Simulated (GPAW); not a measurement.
## Work function of Ge(111), 5 bilayers, H below, H above at several levels

Aim: the work function of both faces of Ge(111), 5 bilayers, H below, H above, and its spread over functionals and bases.

Program: GPAW 26.7.0. Level of theory: GPAW, PAW setups; slab in vacuum, relaxation, in the first sound run; inputs show where later runs differ. Results are calculated unless marked as measured.

### Step 1. Set-up

The cell holds 12 atoms: 2 H and 10 Ge. Its edges and angles: a = 4.073 Å, b = 4.073 Å, c = 35.254 Å, α = 90.0°, β = 90.0°, γ = 120.0°. Vacuum lies along c.

### Step 2. Relaxation

The atoms are relaxed first, since the surface dipole, and with it the work function, follows the positions of the outer layers.

File run.py:

```python
import json
import numpy as np
from ase import Atoms
from ase.constraints import FixAtoms
from ase.optimize import BFGS
from gpaw import GPAW, PW

slab = Atoms(
    ['H', 'Ge', 'Ge', 'Ge', 'Ge', 'Ge', 'Ge', 'Ge', 'Ge', 'Ge', 'Ge', 'H'],
    positions=[
        [0.00000, 0.00000, 9.00000],
        [0.00000, 0.00000, 10.56000],
        [0.00000, 2.35151, 11.39138],
        [0.00000, 2.35151, 13.88554],
        [2.03647, 1.17576, 14.71692],
        [2.03647, 1.17576, 17.21108],
        [0.00000, 0.00000, 18.04246],
        [0.00000, 0.00000, 20.53661],
        [0.00000, 2.35151, 21.36800],
        [0.00000, 2.35151, 23.86215],
        [2.03647, 1.17576, 24.69353],
        [2.03647, 1.17576, 26.25353]],
    cell=[[4.07294, 0.0, 0.0], [-2.03647, 3.52727, 0.0], [0.0, 0.0, 35.25353]],
    pbc=[True, True, False])

slab.calc = GPAW(mode=PW(500), xc='PBE', kpts={'size': (9, 9, 1), 'gamma': True},
                 occupations={'name': 'fermi-dirac', 'width': 0.1}, nbands='200%',
                 convergence={'density': 1e-05}, maxiter=200,
                 poissonsolver={'dipolelayer': 'xy'},
                 symmetry={'tolerance': 1e-3}, txt='slab.txt')
result = {}
slab.set_constraint(FixAtoms([]))
path = []
opt = BFGS(slab, maxstep=0.2)
opt.attach(lambda: path.append((slab.get_potential_energy(), slab.positions.tolist(), slab.get_forces().tolist())))
result['relaxed'] = bool(opt.run(fmax=0.03, steps=40))
result['path'] = path
energy = slab.get_potential_energy()
fermi = slab.calc.get_fermi_level()
v = slab.calc.get_electrostatic_potential().mean((0, 1)) - fermi
n = slab.calc.get_pseudo_density().mean((0, 1))
L = slab.cell[2, 2]
z = np.arange(len(v)) * L / len(v)
low, high = slab.positions[:, 2].min(), slab.positions[:, 2].max()
below, above = np.interp([low - 6.8, high + 6.8], z, v)
slopes = [np.interp(x, z, np.gradient(v, z)) for x in (low - 6.8, high + 6.8)]
eps = np.array([[slab.calc.get_eigenvalues(k, s) for k in range(len(slab.calc.get_ibz_k_points()))]
                for s in range(slab.calc.get_number_of_spins())]) - fermi
top, bottom = eps[eps < 0].max(), eps[eps > 0].min()
dipole = slab.get_dipole_moment()[2]
print(f'energy {energy:.4f} eV, Fermi level {fermi:.4f} eV, dipole {dipole:.5f} e A')
print(f'potential 6.8 A off the faces, from the Fermi level: lower {below:.4f} eV, upper {above:.4f} eV')
print(f'slope of the potential there: lower {slopes[0]:.5f}, upper {slopes[1]:.5f} eV/A')
print(f'nearest levels on the mesh: {top:.4f} and {bottom:.4f} eV')
print('magnetic moment', round(slab.get_magnetic_moment(), 3))
result.update(energy=energy, fermi=fermi, dipole=dipole, below=below, above=above, slopes=slopes, edges=[top, bottom],
              z=z.tolist(), v=v.tolist(), n=n.tolist(), positions=slab.positions.tolist(),
              forces=slab.get_forces(apply_constraint=False).tolist(), moments=slab.get_magnetic_moments().tolist())
json.dump(result, open('result.json', 'w'))
```

Started as:

```console
OMP_NUM_THREADS=1 OPENBLAS_NUM_THREADS=1 python run.py
```

The program printed:

```text
Step          Energy          fmax
BFGS:    0      -51.366570        0.440559
BFGS:    1      -51.372440        0.260040
BFGS:    2      -51.376162        0.115596
BFGS:    3      -51.376875        0.125080
BFGS:    4      -51.378925        0.096339
BFGS:    5      -51.379581        0.049436
BFGS:    6      -51.379845        0.039425
BFGS:    7      -51.379984        0.034528
BFGS:    8      -51.380177        0.043548
BFGS:    9      -51.380296        0.031442
BFGS:   10      -51.380361        0.025200
energy -51.3756 eV, Fermi level 0.3765 eV, dipole 0.01102 e A
potential 6.8 A off the faces, from the Fermi level: lower 4.2845 eV, upper 4.2840 eV
slope of the potential there: lower -0.00051, upper 0.00051 eV/A
nearest levels on the mesh: -0.1350 and 0.0740 eV
magnetic moment 0.0
```

Wall time 51 min (1 thread of Arm Neoverse N1, shared host); peak memory 0.49 GiB.

The steps of the relaxation:

```
step  energy less that of the first step (eV)  largest force (eV/Å)
   1                                   0.0000                0.4406
   2                                  -0.0059                0.2600
   3                                  -0.0097                0.1156
   4                                  -0.0104                0.1251
   5                                  -0.0124                0.0963
   6                                  -0.0131                0.0494
   7                                  -0.0133                0.0394
   8                                  -0.0135                0.0345
   9                                  -0.0137                0.0435
  10                                  -0.0138                0.0314
  11                                  -0.0139                0.0252
```

The atoms that moved most (Å):

| atom | dx | dy | dz | length |
| --- | --- | --- | --- | --- |
| Ge11 | 0.000 | 0.000 | -0.031 | 0.031 |
| Ge2 | 0.000 | 0.000 | 0.031 | 0.031 |
| H1 | 0.000 | 0.000 | 0.019 | 0.019 |
| H12 | 0.000 | 0.000 | -0.019 | 0.019 |
| Ge9 | 0.000 | 0.000 | 0.016 | 0.016 |
| Ge4 | 0.000 | 0.000 | -0.016 | 0.016 |
| Ge5 | 0.000 | 0.000 | -0.011 | 0.011 |
| Ge8 | 0.000 | 0.000 | 0.011 | 0.011 |

Numbers from this step:

- dipole along the normal: 0.01102 e·Å
- levels nearest the Fermi level on the mesh: -0.1350, 0.07403 eV from the Fermi level
- upper work function: 4.284 eV
- lower work function: 4.285 eV

Table of electrostatic potential energy of an electron (without an applied field's), less the Fermi level, planar mean by z:

z (Å), electrostatic potential energy of an electron (without an applied field's), less the Fermi level, planar mean (eV) and a bar from the least value:
```
        0        4.3 ##############################
        1        4.3 ##############################
        2        4.3 ##############################
        3        4.3 ##############################
        4        4.3 ##############################
        5        4.3 ##############################
        6        4.3 ##############################
        7        4.3 ##############################
        8        4.1 ##############################
        9        2.2 ##########################
       10       -2.2 ###################
       11      -12.6 
       12       -1.9 ###################
       13        0.7 ########################
       14      -12.5 #
       15       -7.6 #########
       16        2.0 ##########################
       17       -9.3 ######
       18      -12.3 #
       19        1.3 #########################
       20       -2.9 #################
       21      -11.9 ##
       22       -1.8 ###################
       23        0.7 ########################
       24      -12.9 
       25       -6.9 ##########
       26        2.4 ###########################
       27        4.0 #############################
       28        4.3 ##############################
       29        4.3 ##############################
       30        4.3 ##############################
       31        4.3 ##############################
       32        4.3 ##############################
       33        4.3 ##############################
       34        4.3 ##############################
       35        4.3 ##############################
```

The pseudo valence density, planar mean oscillates, so the rows of the table below give means over windows of 1 Å about each position, cut where the curve ends. Its first 14 maxima inside the range that stand out by 2 % of the span (Å: e/Å³): 10.1: 0.195, 11.0: 0.355, 11.8: 0.205, 13.4: 0.206, 14.4: 0.345, 15.1: 0.205, 16.8: 0.206, 17.7: 0.337, 18.5: 0.206, 20.1: 0.205, 20.9: 0.345, 21.8: 0.206, 23.5: 0.205, 24.2: 0.355. Its minima: 10.4: 0.123, 11.4: 0.117, 12.7: 0.0966, 13.8: 0.0976, 14.7: 0.0980, 16.0: 0.0952, 17.2: 0.0960, 18.1: 0.0960, 19.2: 0.0952, 20.5: 0.0980, 21.5: 0.0976, 22.6: 0.0966, 23.9: 0.117, 24.8: 0.123.

Pseudo valence density, planar mean against z; means over each step:

z (Å), pseudo valence density, planar mean (e/Å³) and a bar:
```
        6      0.000 
        7      0.000 
        8      0.010 #
        9      0.078 ###########
       10      0.152 #####################
       11      0.219 ##############################
       12      0.155 #####################
       13      0.136 ##################
       14      0.217 #############################
       15      0.166 ######################
       16      0.113 ###############
       17      0.175 ########################
       18      0.210 ############################
       19      0.128 #################
       20      0.152 #####################
       21      0.221 ##############################
       22      0.151 ####################
       23      0.139 ###################
       24      0.219 ##############################
       25      0.164 ######################
       26      0.097 #############
       27      0.020 ###
       28      0.001 
       29      0.000 
       30      0.000
```

The relaxation lowered the energy of the cell by 0.0139 eV (energies extrapolated to zero smearing; the optimiser's log prints free energies). The largest force left on a free atom is 0.025 eV/Å.

### Step 3. The slab's potential

With the geometry fixed, the planar mean of the potential gives the vacuum level on each side.

This step: GPAW, PAW setups; slab in vacuum (GPAW 26.7.0).

Edit run.py of step 2 so:

```diff
@@ -3,4 +3,2 @@
 from ase import Atoms
-from ase.constraints import FixAtoms
-from ase.optimize import BFGS
 from gpaw import GPAW, PW
@@ -10,14 +8,14 @@
     positions=[
-        [0.00000, 0.00000, 9.00000],
-        [0.00000, 0.00000, 10.56000],
-        [0.00000, 2.35151, 11.39138],
-        [0.00000, 2.35151, 13.88554],
-        [2.03647, 1.17576, 14.71692],
-        [2.03647, 1.17576, 17.21108],
-        [0.00000, 0.00000, 18.04246],
-        [0.00000, 0.00000, 20.53661],
-        [0.00000, 2.35151, 21.36800],
-        [0.00000, 2.35151, 23.86215],
-        [2.03647, 1.17576, 24.69353],
-        [2.03647, 1.17576, 26.25353]],
+        [-0.00000, 0.00000, 9.01904],
+        [-0.00000, -0.00000, 10.59144],
+        [0.00000, 2.35151, 11.38252],
+        [0.00000, 2.35151, 13.86947],
+        [2.03647, 1.17576, 14.70598],
+        [2.03647, 1.17576, 17.20654],
+        [0.00000, 0.00000, 18.04699],
+        [-0.00000, 0.00000, 20.54753],
+        [0.00000, 2.35151, 21.38407],
+        [0.00000, 2.35151, 23.87101],
+        [2.03647, 1.17576, 24.66209],
+        [2.03647, 1.17576, 26.23450]],
     cell=[[4.07294, 0.0, 0.0], [-2.03647, 3.52727, 0.0], [0.0, 0.0, 35.25353]],
@@ -31,8 +29,2 @@
 result = {}
-slab.set_constraint(FixAtoms([]))
-path = []
-opt = BFGS(slab, maxstep=0.2)
-opt.attach(lambda: path.append((slab.get_potential_energy(), slab.positions.tolist(), slab.get_forces().tolist())))
-result['relaxed'] = bool(opt.run(fmax=0.03, steps=40))
-result['path'] = path
 energy = slab.get_potential_energy()
```

The program printed:

```text
energy -51.3756 eV, Fermi level 0.3765 eV, dipole 0.01094 e A
potential 6.8 A off the faces, from the Fermi level: lower 4.2843 eV, upper 4.2843 eV
slope of the potential there: lower -0.00051, upper 0.00051 eV/A
nearest levels on the mesh: -0.1350 and 0.0740 eV
magnetic moment 0.0
```

Elapsed: 10 min, on 1 thread; peak memory 0.47 GiB.

This step gave:

| Quantity | Value |
| --- | --- |
| dipole along the normal | 0.01094 e·Å |
| levels nearest the Fermi level on the mesh | -0.1350, 0.07404 eV from the Fermi level |
| lower work function | 4.284 eV |

Electrostatic potential energy of an electron (without an applied field's), less the Fermi level, planar mean against z:

| z (Å) | electrostatic potential energy of an electron (without an applied field's), less the Fermi level, planar mean (eV) |
| --- | --- |
| 0 | 4.28 |
| 1 | 4.28 |
| 2 | 4.28 |
| 3 | 4.28 |
| 4 | 4.28 |
| 5 | 4.28 |
| 6 | 4.28 |
| 7 | 4.27 |
| 8 | 4.15 |
| 9 | 2.22 |
| 10 | -2.22 |
| 11 | -12.6 |
| 12 | -1.93 |
| 13 | 0.723 |
| 14 | -12.5 |
| 15 | -7.59 |
| 16 | 1.99 |
| 17 | -9.29 |
| 18 | -12.3 |
| 19 | 1.28 |
| 20 | -2.90 |
| 21 | -11.9 |
| 22 | -1.85 |
| 23 | 0.712 |
| 24 | -12.9 |
| 25 | -6.89 |
| 26 | 2.37 |
| 27 | 4.00 |
| 28 | 4.26 |
| 29 | 4.28 |
| 30 | 4.28 |
| 31 | 4.28 |
| 32 | 4.28 |
| 33 | 4.28 |
| 34 | 4.28 |
| 35 | 4.28 |

The pseudo valence density, planar mean oscillates, so the rows of the table below give means over windows of 2 Å about each position, cut where the curve ends. Its first 14 maxima inside the range that stand out by 2 % of the span (Å: e/Å³): 10.1: 0.195, 11.0: 0.355, 11.8: 0.205, 13.4: 0.206, 14.4: 0.345, 15.1: 0.205, 16.8: 0.206, 17.7: 0.337, 18.5: 0.206, 20.1: 0.205, 20.9: 0.345, 21.8: 0.206, 23.5: 0.205, 24.2: 0.355. Its minima: 10.4: 0.123, 11.4: 0.117, 12.7: 0.0966, 13.8: 0.0976, 14.7: 0.0980, 16.0: 0.0952, 17.2: 0.0960, 18.1: 0.0960, 19.2: 0.0952, 20.5: 0.0980, 21.5: 0.0976, 22.6: 0.0966, 23.9: 0.117, 24.8: 0.123.

Table of pseudo valence density, planar mean by z; means over each step:

```csv
z (Å),"pseudo valence density, planar mean (e/Å³)"
4,0
6,5.7e-5
8,0.0195
10,0.157
12,0.157
14,0.190
16,0.145
18,0.187
20,0.160
22,0.154
24,0.192
26,0.0990
28,0.00244
30,6.4e-6
```

The potential is flat to 5.1e-4 eV/Å where it is read, so the vacuum is wide enough.

### Step 4. Self-consistent run: xc = "LDA"

The same geometry under LDA, to see how far the functional moves the levels against the vacuum.

Edit run.py of step 3 so:

```diff
@@ -23,3 +23,3 @@
 
-slab.calc = GPAW(mode=PW(500), xc='PBE', kpts={'size': (9, 9, 1), 'gamma': True},
+slab.calc = GPAW(mode=PW(500), xc='LDA', kpts={'size': (9, 9, 1), 'gamma': True},
                  occupations={'name': 'fermi-dirac', 'width': 0.1}, nbands='200%',
```

The program printed:

```text
energy -57.9023 eV, Fermi level 0.1062 eV, dipole 0.01110 e A
potential 6.8 A off the faces, from the Fermi level: lower 4.4655 eV, upper 4.4651 eV
slope of the potential there: lower -0.00051, upper 0.00051 eV/A
nearest levels on the mesh: -0.0106 and 0.0646 eV
magnetic moment 0.0
```

The job ended after 10 min (1 thread; peak memory 0.46 GiB).

Numbers from this step:

```
dipole along the normal                    : 0.01110 e·Å
levels nearest the Fermi level on the mesh : -0.01060, 0.06458 eV from the Fermi level
upper work function                        : 4.465 eV
lower work function                        : 4.466 eV
```

Table of electrostatic potential energy of an electron (without an applied field's), less the Fermi level, planar mean by z:

z (Å), electrostatic potential energy of an electron (without an applied field's), less the Fermi level, planar mean (eV) and a bar from the least value:
```
        0        4.5 ##############################
        1        4.5 ##############################
        2        4.5 ##############################
        3        4.5 ##############################
        4        4.5 ##############################
        5        4.5 ##############################
        6        4.5 ##############################
        7        4.5 ##############################
        8        4.3 ##############################
        9        2.4 ##########################
       10       -1.9 ###################
       11      -12.2 
       12       -1.5 ###################
       13        1.1 ########################
       14      -12.1 #
       15       -7.2 #########
       16        2.4 ##########################
       17       -8.9 ######
       18      -12.0 #
       19        1.6 #########################
       20       -2.5 ##################
       21      -11.5 ##
       22       -1.5 ####################
       23        1.1 ########################
       24      -12.5 
       25       -6.5 ###########
       26        2.6 ###########################
       27        4.2 #############################
       28        4.4 ##############################
       29        4.5 ##############################
       30        4.5 ##############################
       31        4.5 ##############################
       32        4.5 ##############################
       33        4.5 ##############################
       34        4.5 ##############################
       35        4.5 ##############################
```

The pseudo valence density, planar mean oscillates, so the rows of the table below give means over windows of 1 Å about each position, cut where the curve ends. Its first 14 maxima inside the range that stand out by 2 % of the span (Å: e/Å³): 10.1: 0.198, 11.0: 0.356, 11.8: 0.207, 13.4: 0.207, 14.4: 0.347, 15.1: 0.206, 16.8: 0.207, 17.7: 0.338, 18.5: 0.207, 20.1: 0.206, 20.9: 0.347, 21.8: 0.207, 23.5: 0.207, 24.2: 0.356. Its minima: 10.4: 0.122, 11.4: 0.116, 12.7: 0.0957, 13.8: 0.0958, 14.7: 0.0962, 16.0: 0.0944, 17.2: 0.0942, 18.1: 0.0942, 19.2: 0.0944, 20.5: 0.0962, 21.5: 0.0958, 22.6: 0.0957, 23.9: 0.116, 24.8: 0.122.

Pseudo valence density, planar mean against z; means over each step:

```csv
z (Å),"pseudo valence density, planar mean (e/Å³)"
6,2.4e-5
7,4.8e-4
8,0.00974
9,0.0767
10,0.153
11,0.219
12,0.155
13,0.136
14,0.217
15,0.166
16,0.112
17,0.175
18,0.210
19,0.128
20,0.152
21,0.221
22,0.151
23,0.139
24,0.219
25,0.165
26,0.0960
27,0.0194
28,0.00104
29,5.1e-5
30,2.8e-6
```

Force by atom:

```
atom  x (eV/Å)  y (eV/Å)  z (eV/Å)   size
  H1     0.000     0.000     0.135  0.135
 Ge2     0.000     0.000     0.244  0.244
 Ge3     0.000     0.000     0.053  0.053
 Ge4     0.000     0.000     0.000  0.000
 Ge5     0.000     0.000     0.022  0.022
 Ge6     0.000     0.000    -0.002  0.002
 Ge7     0.000     0.000     0.002  0.002
 Ge8     0.000     0.000    -0.022  0.022
 Ge9     0.000     0.000     0.000  0.000
Ge10     0.000     0.000    -0.053  0.053
Ge11     0.000     0.000    -0.244  0.244
 H12     0.000     0.000    -0.135  0.135
```

The upper face's work function is 4.465 eV, against 4.284 eV in the first plane-wave PBE run at this geometry.

### Step 5. Self-consistent run: xc = "revPBE"

The same geometry under revPBE, to see how far the functional moves the levels against the vacuum.

Edit run.py of step 4 so:

```diff
@@ -23,3 +23,3 @@
 
-slab.calc = GPAW(mode=PW(500), xc='LDA', kpts={'size': (9, 9, 1), 'gamma': True},
+slab.calc = GPAW(mode=PW(500), xc='revPBE', kpts={'size': (9, 9, 1), 'gamma': True},
                  occupations={'name': 'fermi-dirac', 'width': 0.1}, nbands='200%',
```

The program printed:

```text
energy -48.4732 eV, Fermi level 0.4719 eV, dipole 0.01091 e A
potential 6.8 A off the faces, from the Fermi level: lower 4.1995 eV, upper 4.1995 eV
slope of the potential there: lower -0.00050, upper 0.00050 eV/A
nearest levels on the mesh: -0.1634 and 0.1076 eV
magnetic moment 0.0
```

Elapsed: 10 min, on 1 thread; peak memory 0.47 GiB.

This step gave:

```yaml
dipole_along_the_normal: 0.01091 e·Å
levels_nearest_the_fermi_level_on_the_mesh: -0.1634, 0.1076 eV from the Fermi level
upper_work_function: 4.200 eV
lower_work_function: 4.200 eV
```

The electrostatic potential energy of an electron (without an applied field's), less the Fermi level, planar mean oscillates, so the rows of the table below give means over windows of 3.36 Å about each position, cut where the curve ends. Its maxima inside the range that stand out by 2 % of the span (Å: eV): 12.6: 1.88, 14.3: -11.8, 15.9: 1.96, 17.6: -11.8, 19.3: 1.96, 20.9: -11.9, 22.7: 1.88. Its minima: 10.7: -13.0, 14.0: -12.6, 14.5: -12.5, 17.3: -12.4, 17.9: -12.5, 20.6: -12.5, 21.3: -12.6, 24.0: -13.0.

Table of electrostatic potential energy of an electron (without an applied field's), less the Fermi level, planar mean by z; means over each step:

```
z (Å)  electrostatic potential energy of an electron (without an applied field's), less the Fermi level, planar mean (eV)
 1.68                                                                                                                4.20
 5.04                                                                                                                4.20
 8.40                                                                                                                2.89
11.76                                                                                                               -5.63
15.12                                                                                                               -5.51
18.48                                                                                                               -5.50
21.84                                                                                                               -5.57
25.20                                                                                                               -4.46
28.56                                                                                                                4.15
31.92                                                                                                                4.20
```

The upper face's work function is 4.200 eV, against 4.284 eV in the first plane-wave PBE run at this geometry.

[end of part 1 of 2]

[Logs are printed without paths, hosts, clocks, repeated set-up lines and the standing remarks that a program may print on its own settings, such as how far it seeks lower states.]

[Hosts, paths, dates, database ids (printed as entryN), source tags and the programs' standing remarks are cut or masked in the printed files.]
